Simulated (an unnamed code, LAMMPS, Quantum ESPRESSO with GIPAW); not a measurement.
# P4AlCa6F15O10: from melt to NMR spectrum, part 3 of 3

LAMMPS, the unnamed code and Quantum ESPRESSO with GIPAW; PBE.

So far. Step 3 (Field gradients): The largest coupling is 9.7 MHz, on O27 (bridging P-O-P).

### Step 5. Magnetic response

Level of this step: DFT, PBE, plane-wave PAW (pslibrary 1.0.0 recipes), scalar-relativistic, GIPAW shieldings (Quantum ESPRESSO with GIPAW).

A weak, long-wave magnetic field induces currents, and the field that they make at each nucleus is its shielding.

nmr.in

```
&inputgipaw
  job = 'nmr'
  prefix = 'x'
  tmp_dir = './tmp/'
  restart_mode = 'from_scratch'
  verbosity = 'low'
  q_gipaw = 0.01
  spline_ps = .true.
  conv_threshold = 1.0d-12
  use_nmr_macroscopic_shape = .false.
  pawproj(1) = .true.
  pawproj(2) = .true.
  pawproj(3) = .true.
  pawproj(4) = .true.
  pawproj(5) = .true.
/
```

Run with:

```
> mpirun -np 4 gipaw.x -in nmr.in > nmr.out
```

The log of the run:

```text
[banner, memory and clock lines left out]
[a note of our patched build left out]

     Parallelizing q-star over 1 images

     IMPORTANT: XC functional enforced from input :
     Exchange-correlation= PBE
                           (   1   4   3   4   0   0   0)
     Any further DFT definition will be discarded
     Please, verify this is what you really want

     Check: negative core charge=   -0.000003
[...]
projs nearly linearly dependent: l=0  n1,n2= 1, 2  s=  0.99170024
[...]
alpha_pv=     74.2768 eV

     spline_ps is .false., expect some extrapolation errors

     q-space interpolation up to    60.00 Rydberg

     GIPAW job: nmr
     NMR macroscopic correction: no
[...]
Computing the magnetic susceptibility     isolve=0    ethr=  0.1000E-11
     Starting from scratch
     k-point #    1 of     1      pool #  1

     End of magnetic susceptibility calculation

     f-sum rule (1st term):
          -226.9302          0.0445          0.0467
             0.0440       -226.9697          0.1028
             0.0466          0.1009       -226.9844

     f-sum rule (2nd term):
            -9.1534          0.0001          0.0027
             0.0002         -9.1022         -0.0129
             0.0026         -0.0128         -9.1130

     f-sum rule (should be  -236.0956):
          -236.0836          0.0446          0.0495
             0.0441       -236.0719          0.0899
             0.0492          0.0882       -236.0974

[... susceptibilities left out ...]
     Contributions to the NMR chemical shifts: -------------------------------

     Macroscopic shape contribution in ppm:                    0.00
             0.0000          0.0000          0.0000
             0.0000          0.0000          0.0000
             0.0000          0.0000          0.0000

     Core contribution in ppm:

     Atom  1  P   pos: (  0.636241  0.157229  0.174618)  core sigma:         908.79
     Atom  2  P   pos: (  0.649302  0.266458  0.547804)  core sigma:         908.79
     Atom  3  P   pos: (  0.272404  0.242285  0.564585)  core sigma:         908.79
     Atom  4  P   pos: (  0.277474  0.036914  0.242122)  core sigma:         908.79
     Atom  5  Al  pos: (  0.983246  0.537764  0.632566)  core sigma:         766.76
     Atom  6  Ca  pos: (  0.602499  0.641909  0.981306)  core sigma:        1265.05
     Atom  7  Ca  pos: (  0.354265  0.906709  0.763239)  core sigma:        1265.05
     Atom  8  Ca  pos: (  0.093674  0.673971  0.122365)  core sigma:        1265.05
     Atom  9  Ca  pos: (  0.383673  0.633780  0.462750)  core sigma:        1265.05
     Atom 10  Ca  pos: (  0.774491  0.836438  0.422784)  core sigma:        1265.05
     Atom 11  Ca  pos: (  0.863332  1.004200  0.856261)  core sigma:        1265.05
     Atom 12  F   pos: (  0.835056  0.703518  0.676790)  core sigma:         306.42
     Atom 13  F   pos: (  0.255277  0.505408  0.261024)  core sigma:         306.42
     Atom 14  F   pos: (  0.187057  0.119107  0.090273)  core sigma:         306.42
     Atom 15  F   pos: (  0.105823  0.924472  0.891714)  core sigma:         306.42
     Atom 16  F   pos: (  0.639712  0.122035  0.677942)  core sigma:         306.42
[...]
Atom 26  F   pos: (  0.162539  0.715627  0.628675)  core sigma:         306.42
     Atom 27  O   pos: (  0.253596  0.182501  0.372802)  core sigma:         271.07
     Atom 28  O   pos: (  0.172001  0.966752  0.310002)  core sigma:         271.07
     Atom 29  O   pos: (  0.463334  0.336733  0.549203)  core sigma:         271.07
     Atom 30  O   pos: (  0.594651  0.321858  0.099903)  core sigma:         271.07
     Atom 31  O   pos: (  0.676497  0.174953  0.378820)  core sigma:         271.07
[...]
Atom 36  O   pos: (  0.467549  0.036517  0.186524)  core sigma:         271.07

     Bare contribution in ppm:

     Atom  1  P   pos: (  0.636241  0.157229  0.174618)  bare sigma:         -35.75
[...]
Atom 12  F   pos: (  0.835056  0.703518  0.676790)  Total sigma:         287.67
[...]
F      12    anisotropy:     54.83    eta:    0.9571
[...]
Atom 13  F   pos: (  0.255277  0.505408  0.261024)  Total sigma:         144.48
[...]
F      13    anisotropy:   -208.03    eta:    0.7276
[...]
Atom 14  F   pos: (  0.187057  0.119107  0.090273)  Total sigma:         203.71
[...]
F      14    anisotropy:    178.14    eta:    0.1566
[...]
Atom 15  F   pos: (  0.105823  0.924472  0.891714)  Total sigma:         166.67
[...]
F      15    anisotropy:    129.96    eta:    0.2412
[...]
Atom 16  F   pos: (  0.639712  0.122035  0.677942)  Total sigma:         203.40
[...]
F      16    anisotropy:    166.68    eta:    0.1117
[...]
Atom 17  F   pos: (  0.909322 -0.054553  0.559333)  Total sigma:         181.86
[...]
F      17    anisotropy:    182.77    eta:    0.6637
[...]
Atom 18  F   pos: (  0.497551  0.892371  0.505301)  Total sigma:         206.57
[...]
F      18    anisotropy:     80.96    eta:    0.8482
[...]
Atom 19  F   pos: (  0.616418  0.618463  0.322424)  Total sigma:         177.31
[...]
F      19    anisotropy:     82.10    eta:    0.6619
[...]
Atom 20  F   pos: (  0.994546  0.494398  0.851253)  Total sigma:         309.75
[...]
F      20    anisotropy:     87.84    eta:    0.1962
[...]
Atom 21  F   pos: (  0.359035  0.753894  0.075666)  Total sigma:         164.37
[...]
F      21    anisotropy:    102.15    eta:    0.3146
[...]
Atom 22  F   pos: (  0.610991  0.912109  0.860641)  Total sigma:         161.62
[...]
F      22    anisotropy:    194.50    eta:    0.4059
[...]
Atom 23  F   pos: (  0.837893  0.773773  0.135262)  Total sigma:         225.23
[...]
F      23    anisotropy:    -59.24    eta:    0.7122
[...]
Atom 24  F   pos: (  0.468017  0.626949  0.734554)  Total sigma:         197.56
[...]
F      24    anisotropy:    175.98    eta:    0.3198
[...]
Atom 25  F   pos: (  0.963472  0.587249  0.412238)  Total sigma:         287.95
[...]
F      25    anisotropy:     36.94    eta:    0.3295
[...]
Atom 26  F   pos: (  0.162539  0.715627  0.628675)  Total sigma:         270.10
[...]
F      26    anisotropy:    -49.96    eta:    0.9790
[...]
Atom 27  O   pos: (  0.253596  0.182501  0.372802)  Total sigma:         129.05
[...]
O      27    anisotropy:    107.81    eta:    0.0985
[...]
Atom 28  O   pos: (  0.172001  0.966752  0.310002)  Total sigma:         153.85
[...]
O      28    anisotropy:     79.29    eta:    0.1467
[...]
Atom 29  O   pos: (  0.463334  0.336733  0.549203)  Total sigma:         117.34
[...]
O      29    anisotropy:     95.01    eta:    0.1499
[...]
Atom 30  O   pos: (  0.594651  0.321858  0.099903)  Total sigma:         136.07
[...]
O      30    anisotropy:    133.55    eta:    0.1005
[...]
Atom 31  O   pos: (  0.676497  0.174953  0.378820)  Total sigma:         132.44
[...]
O      31    anisotropy:    115.72    eta:    0.0885
[...]
Atom 32  O   pos: (  0.154066  0.385208  0.589525)  Total sigma:         164.24
[...]
O      32    anisotropy:    101.11    eta:    0.1386
[...]
Atom 33  O   pos: (  0.287073  0.098135  0.679912)  Total sigma:         133.31
[...]
O      33    anisotropy:    110.13    eta:    0.0615
[...]
Atom 34  O   pos: (  0.774151  0.048135  0.113163)  Total sigma:         140.35
[...]
O      34    anisotropy:    114.25    eta:    0.1635
[...]
Atom 35  O   pos: (  0.781484  0.384460  0.599664)  Total sigma:         173.68
[...]
O      35    anisotropy:     83.71    eta:    0.3119
[...]
Atom 36  O   pos: (  0.467549  0.036517  0.186524)  Total sigma:         127.34
[...]
O      36    anisotropy:    123.72    eta:    0.0234
[...]
```

This build of gipaw.x prints that it isn't audited and that its numbers are no references by themselves.

The f-sum rule, a check on cutoff and mesh, is missed by at most 0.024 electrons on its diagonal, or 6.6e-4 an atom. Its off-diagonal terms don't vanish on a single k-point.

### Step 6. Sites, surroundings and shifts

A spectrum shows classes of sites and no single atoms, so each atom is labelled by its neighbours.

The shieldings hold no macroscopic shape term. Neighbours count within bond cut-offs, each next neighbour once, also across a shared edge; Qn counts bridges to any network cation, and angles are those at anions between two network cations; modifiers count anions within a fixed reach (Li 2.6, Na and Ca 3.0, Sr 3.2, Ba 3.4, K 3.45 Å to O), and bonds to H stay out of an anion's mean; (×n) marks like atoms. Qn is a tetrahedron with n bridging anions; a number in brackets is a coordination number. C_Q is for 27Al, 17O and 43Ca.

```
atom       surroundings              further  mean bond (Å)  bridge angle (°)  σ_iso (ppm)  span (ppm)  C_Q (MHz)   η_Q
  P1                 Q2         O4; next 2 P          1.574               146        323.7       375.7          -     -
  P2                 Q3  FO3; next 1 Al, 2 P          1.542               151        335.1       196.3          -     -
  P3                 Q3   O4; next 1 Al, 2 P          1.573               152        331.1       333.8          -     -
  P4                 Q2        FO3; next 2 P          1.546               145        326.4       269.2          -     -
 Al5              Al[6]       F4O2; next 2 P          1.886               174        557.1        43.9      -9.13  0.39
 Ca6              Ca[6]                  F5O          2.332                 -         1152          59       3.54  0.70
 Ca7              Ca[7]                  F6O          2.346                 -         1131          61       4.03  0.80
 Ca8              Ca[7]                  F6O          2.398                 -         1130          86       5.27  0.78
 Ca9              Ca[7]                 F5O2          2.377                 -         1096         125      -5.47  0.57
Ca10              Ca[6]                   F6          2.350                 -         1147          97       5.21  0.29
Ca11              Ca[6]                  F5O          2.368                 -         1131         102      -5.37  0.52
 F12  non-bridging Al-F            near 2 Ca          1.810                 -        287.7           -          -     -
 F13             free F            near 2 Ca          2.168                 -        144.5           -          -     -
 F14   non-bridging P-F                    -          1.557                 -        203.7           -          -     -
 F15             free F            near 3 Ca          2.237                 -        166.7           -          -     -
 F16   non-bridging P-F                    -          1.555                 -        203.4           -          -     -
 F17             free F            near 2 Ca          2.209                 -        181.9           -          -     -
 F18             free F            near 3 Ca          2.331                 -        206.6           -          -     -
 F19             free F            near 3 Ca          2.260                 -        177.3           -          -     -
 F20  non-bridging Al-F            near 1 Ca          1.783                 -        309.7           -          -     -
 F21             free F            near 3 Ca          2.261                 -        164.4           -          -     -
 F22             free F            near 3 Ca          2.234                 -        161.6           -          -     -
 F23             free F            near 4 Ca          2.398                 -        225.2           -          -     -
 F24             free F            near 3 Ca          2.315                 -        197.6           -          -     -
 F25  non-bridging Al-F            near 2 Ca          1.810                 -        288.0           -          -     -
 F26  non-bridging Al-F            near 2 Ca          1.821                 -        270.1           -          -     -
 O27     bridging P-O-P                    -          1.593               147        129.1           -      -9.73  0.15
 O28   non-bridging P-O            near 1 Ca          1.471                 -        153.8           -      -5.64  0.09
 O29     bridging P-O-P            near 1 Ca          1.647               133        117.3           -      -9.15  0.45
 O30   non-bridging P-O            near 1 Ca          1.482                 -        136.1           -      -5.63  0.14
 O31     bridging P-O-P                    -          1.609               150        132.4           -      -9.72  0.15
 O32    bridging Al-O-P            near 1 Ca          1.774               177        164.2           -      -7.27  0.23
 O33   non-bridging P-O            near 1 Ca          1.479                 -        133.3           -      -5.49  0.09
 O34   non-bridging P-O            near 1 Ca          1.488                 -        140.3           -      -5.76  0.08
 O35    bridging Al-O-P                    -          1.758               170        173.7           -      -7.01  0.11
 O36     bridging P-O-P                    -          1.620               143        127.3           -      -9.64  0.24
```

Gathered by surroundings (P_Q = |C_Q| (1 + η²/3)^½):

```
nucleus       surroundings  atoms  scale  mean (ppm)     range (ppm)  mean P_Q (MHz)
    31P                 Q2      2  σ_iso       325.1  323.7 to 326.4               -
    31P                 Q3      2  σ_iso       333.1  331.1 to 335.1               -
   27Al              Al[6]      1  σ_iso       557.1               -            9.36
    19F             free F      9  σ_iso       180.6  144.5 to 225.2               -
    19F   non-bridging P-F      2  σ_iso       203.6  203.4 to 203.7               -
    19F  non-bridging Al-F      4  σ_iso       288.9  270.1 to 309.7               -
    17O     bridging P-O-P      4  σ_iso       126.5  117.3 to 132.4            9.68
    17O   non-bridging P-O      4  σ_iso       140.9  133.3 to 153.8            5.64
    17O    bridging Al-O-P      2  σ_iso       169.0  164.2 to 173.7            7.18
   43Ca              Ca[7]      3  σ_iso        1119    1096 to 1131            5.32
   43Ca              Ca[6]      3  σ_iso        1143    1131 to 1152            4.90
```

### Step 7. Summary of results

| Property | Result |
| --- | --- |
| non-bridging anions per network cation | 2.00 |
| 31P in Q2 | 2 atoms, mean σ_iso 325.1 ppm |
| 31P in Q3 | 2 atoms, mean σ_iso 333.1 ppm |
| 27Al, Al with 6 neighbours | 1 atom, mean σ_iso 557.1 ppm, mean P_Q 9.36 MHz |
| 19F, free F | 9 atoms, mean σ_iso 180.6 ppm |
| 19F, non-bridging P-F | 2 atoms, mean σ_iso 203.6 ppm |
| 19F, non-bridging Al-F | 4 atoms, mean σ_iso 288.9 ppm |
| 17O, bridging P-O-P | 4 atoms, mean σ_iso 126.5 ppm, mean P_Q 9.68 MHz |
| 17O, non-bridging P-O | 4 atoms, mean σ_iso 140.9 ppm, mean P_Q 5.64 MHz |
| 17O, bridging Al-O-P | 2 atoms, mean σ_iso 169.0 ppm, mean P_Q 7.18 MHz |
| 43Ca, Ca with 7 neighbours | 3 atoms, mean σ_iso 1119 ppm, mean P_Q 5.32 MHz |
| 43Ca, Ca with 6 neighbours | 3 atoms, mean σ_iso 1143 ppm, mean P_Q 4.90 MHz |

In words: The 36 atoms fall into 11 classes of surroundings; 31P covers σ_iso 323.7 to 335.1 ppm over Q2 and Q3. The mean 31P shift (read from the shieldings) (their first shells also differ in F and O) falls with the number of bridging anions, by 8 ppm per bridge from Q2 to Q3, the order on which Qn assignments rest, though the sites also differ in their next neighbours, which move the shift too. Non-bridging oxygens have smaller couplings than bridging ones (mean P_Q 5.6 against 8.8 MHz), as their bonds to the modifiers are more ionic. The 43Ca classes overlap, and bond length explains only part of their spread (correlation with the shift (read from the shieldings) +0.59 over 6 atoms). Over the 9 sites of class free F, σ_iso rises with the mean bond length, by 3.3 ppm for each 0.01 Å (correlation +0.92). The cell shrank by 1.2 % in volume. A cell this small, quenched at 50 K/ps, samples local units but gives no reliable shares of them. Strain and the lack of motion tend to raise the couplings of tetrahedral and modifier sites above measured ones. In tests on four oxide crystals this set-up gave field gradients 4 to 9 % above those of a second PAW code at oxygen, and 6 % below at Al in corundum. Semilocal functionals place the empty d states of Ca too low, which deshields neighbouring O and F too much. The response used a single k-point, (¼, ¼, ¼). In tests on three oxide cells of about 25 atoms that left errors of 1 to 3.5 ppm on Si and Al, under 1 ppm on B, Li and H and 5 to 12 ppm on O (r.m.s., against a shifted 2×2×2 mesh); other nuclei were not tested. Spans missed by up to 10 ppm on Si and Al and by tens of ppm on O, so none are given for anions.

[Banner, clock, file and message-heading lines were taken out of the pw.x and gipaw.x logs.]

[Logs are printed without paths, hosts, clocks, repeated set-up lines and the standing remarks that a program may print on its own settings, such as how far it seeks lower states.]

[Hosts, paths, dates, database ids (printed as entryN), source tags and the programs' standing remarks are cut or masked in the printed files.]

[Where a shifted k mesh is named, it is that of the shielding runs; field gradients and relaxations by the unnamed code can have run on the unshifted mesh.]

[This study's Quantum ESPRESSO runs used a patched development version (8.0dev).]
